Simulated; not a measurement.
# linear Cr chain under tension and compression, part 2 of 2

Wanted: energy, moment and open channels of the linear Cr chain from 12 % compression to 30 % stretch.

DFT PBE, plane waves, PAW; relaxation of a chain's period (the session's first sound run).

So far, conductance of the lead as this run defines it (G₀): step 3 (the chain at a fixed length, period over the relaxed period …) 2.00; step 7 (period over the relaxed period 1.04, k-mesh 1×1×28) 1.92; step 8 (period over the relaxed period 1.08, k-mesh 1×1×27) 1.74; step 9 (period over the relaxed period 1.13, k-mesh 1×1×26) 1.57; step 10 (period over the relaxed period 1.2, k-mesh 1×1×25) 1.23. Also absolute moment (μB): step 2 (relaxing the period) 5.08; step 7 5.10; step 8 5.13; step 9 5.18; step 10 5.29.

**11. At a set period, period over the relaxed period 1.3, k-mesh 1×1×23 (continued)**

Open channels of the lead against energy, zero at the Fermi level:

```
energy (eV)  spin up  spin down
     -2.000        0          0
     -1.790        1          0
     -1.615        1          0
     -1.405        1          0
     -1.195        1          0
     -0.985        1          0
     -0.810        1          0
     -0.600        1          0
     -0.390        4          0
     -0.215        3          1
     -0.005        1          1
      0.205        1          1
      0.415        1          1
      0.590        1          1
      0.800        1          1
      1.010        1          1
      1.185        1          1
      1.395        0          1
      1.605        1          1
      1.815        1          1
```

At the computed energy nearest the Fermi level there are 1 spin-up and 1 spin-down channels, and the thermal average gives 1.01 G₀. The change of length costs 0.380 eV a cell and leaves an absolute moment of 5.41 μB a cell.

**12. Comparing the runs**

Times are for 4 threads of Arm Neoverse V1, shared host. Results by setting:

```
no.  period over the relaxed period  conductance of the lead as this run defines it (G₀)  absolute moment (μB)  energy at zero smearing less the lowest (eV)  time  memory (GiB)
  1                            0.88                                                1.999                 5.038                                        0.2438  28 s          0.59
  2                            0.92                                                1.996                 5.059                                       0.09342  26 s          0.52
  3                            0.96                                                1.991                 5.050                                       0.02367  20 s           0.5
  4                               1                                                1.950                 5.093                                             0  19 s          0.48
  5                            1.04                                                1.917                 5.102                                       0.01759  14 s          0.43
  6                            1.08                                                1.737                 5.133                                       0.05528  13 s          0.43
  7                            1.13                                                1.569                 5.177                                        0.1185  14 s          0.43
  8                             1.2                                                1.230                 5.286                                        0.2287  18 s          0.44
  9                             1.3                                                1.011                 5.411                                        0.3797  17 s          0.44
```

**13. The same system on other settings**

This step: DFT PBE, plane waves, PAW; channels and complex bands of a perfect chain; changed: output.transmission.temperature = 200.0, output.transmission.e_range = [-5, 2], output.transmission.de = 0.1.

The atoms of the run at the relaxed period are kept and the input is varied, to see whether the result depends on it.

input.yaml

```yaml
crystal:
  lattice:
    - [7.5, 0.0, 0.0]
    - [0.0, 7.5, 0.0]
    - [0.0, 0.0, 2.7769400866]
  atoms:
    - { symbol: Cr, position: [0.5, 0.5, 0.0], spin: 4.18 }
magnetization:
  spin_polarized: true
kpoints:
  mp_grid: { grid: [1, 1, 29] }
scf:
  occupations: { method: fermi_dirac, width: 0.05 }
hamiltonian:
  xc: pbe
output:
  transmission:
    e_range: [-5, 2]
    de: 0.1
    kmesh: [1, 1]
    reduced_basis: true
    leads: [[0, 0]]
    temperature: 200.0
  stress: true
```

Started as:

```sh
dft run input.yaml --threads 4 --pin off --max-ram 8192MiB --backend cpu --events-out ev --progress --plain --runs-dir out
```

Elapsed: 14 s, on 4 threads of Arm Neoverse V1, shared host; peak memory 0.45 GiB.

This step gave:

```
energy at zero smearing                                 : -3374.3289 eV
total moment                                            : 5.092 μB
absolute moment                                         : 5.093 μB
channels at the energy nearest the Fermi level, spin up : 3
```

Open channels of the lead against energy, zero at the Fermi level:

| energy (eV) | spin up | spin down |
| --- | --- | --- |
| -5.00 | 0 | 0 |
| -4.80 | 0 | 0 |
| -4.60 | 0 | 0 |
| -4.40 | 0 | 0 |
| -4.20 | 0 | 0 |
| -4.10 | 0 | 0 |
| -3.90 | 0 | 0 |
| -3.70 | 0 | 0 |
| -3.50 | 0 | 0 |
| -3.30 | 0 | 0 |
| -3.10 | 1 | 0 |
| -2.90 | 1 | 0 |
| -2.70 | 1 | 0 |
| -2.50 | 1 | 0 |
| -2.40 | 1 | 0 |
| -2.20 | 1 | 0 |
| -2.00 | 1 | 0 |
| -1.80 | 1 | 0 |
| -1.60 | 1 | 0 |
| -1.40 | 3 | 0 |
| -1.20 | 4 | 1 |
| -1.00 | 4 | 1 |
| -0.80 | 6 | 1 |
| -0.60 | 6 | 1 |
| -0.50 | 6 | 1 |
| -0.30 | 4 | 1 |
| -0.10 | 3 | 1 |
| 0.00 | 3 | 1 |
| 0.10 | 1 | 1 |
| 0.30 | 1 | 1 |
| 0.50 | 1 | 1 |
| 0.70 | 1 | 1 |
| 0.90 | 1 | 1 |
| 1.10 | 1 | 1 |
| 1.20 | 1 | 1 |
| 1.40 | 1 | 1 |
| 1.60 | 3 | 1 |
| 1.80 | 2 | 4 |
| 2.00 | 2 | 4 |

It took 14 s against 19 s for the run it varies; the program gives no conductance for this window, step and temperature, so that result is lost.

The total moment, absolute moment, channels at the energy nearest the Fermi level, spin up and channels at the energy nearest the Fermi level, spin down stay within 0.2 % plus 0.001 of the run it varies.

**14. Summary of results**

- relaxed cell length: 2.777 Å
- conductance at period × 0.88: 2.00 G₀
- conductance at period × 1.0: 1.95 G₀
- conductance at period × 1.13: 1.57 G₀
- conductance at period × 1.3: 1.01 G₀
- absolute moment at period × 0.88: 5.04 μB
- absolute moment at period × 1.0: 5.09 μB
- absolute moment at period × 1.3: 5.41 μB

The moment is 5.04 μB at the shortest period and 5.41 μB at the longest, as longer bonds narrow the bands. The conductance goes from 2.00 G₀ at the shortest period to 1.01 G₀ at the longest, while the magnetic state changes too. Transport is coherent and elastic here: the atoms are frozen, so scattering by vibrations plays no part. No search over magnetic orders was made; another may lie lower. One term of the program's error estimate for a conductance, of a junction or of the perfect wire, reaches 14 % in this session. For the perfect chain only parallel moments were started; its antiparallel and spiral orders were not tested. Conductances of a perfect chain off the multiples of half a G0 come from band edges within the thermal window; the square box also splits pairs of bands that an isolated chain keeps degenerate, which moves such edges. The lead's cell of one atom keeps the chain straight and evenly spaced; a zigzag or dimerised form may lie lower.

[Logs are printed without paths, hosts, clocks, repeated set-up lines and the standing remarks that a program may print on its own settings, such as how far it seeks lower states.]

[Hosts, paths, dates, database ids (printed as entryN), source tags and the programs' standing remarks are cut or masked in the printed files.]
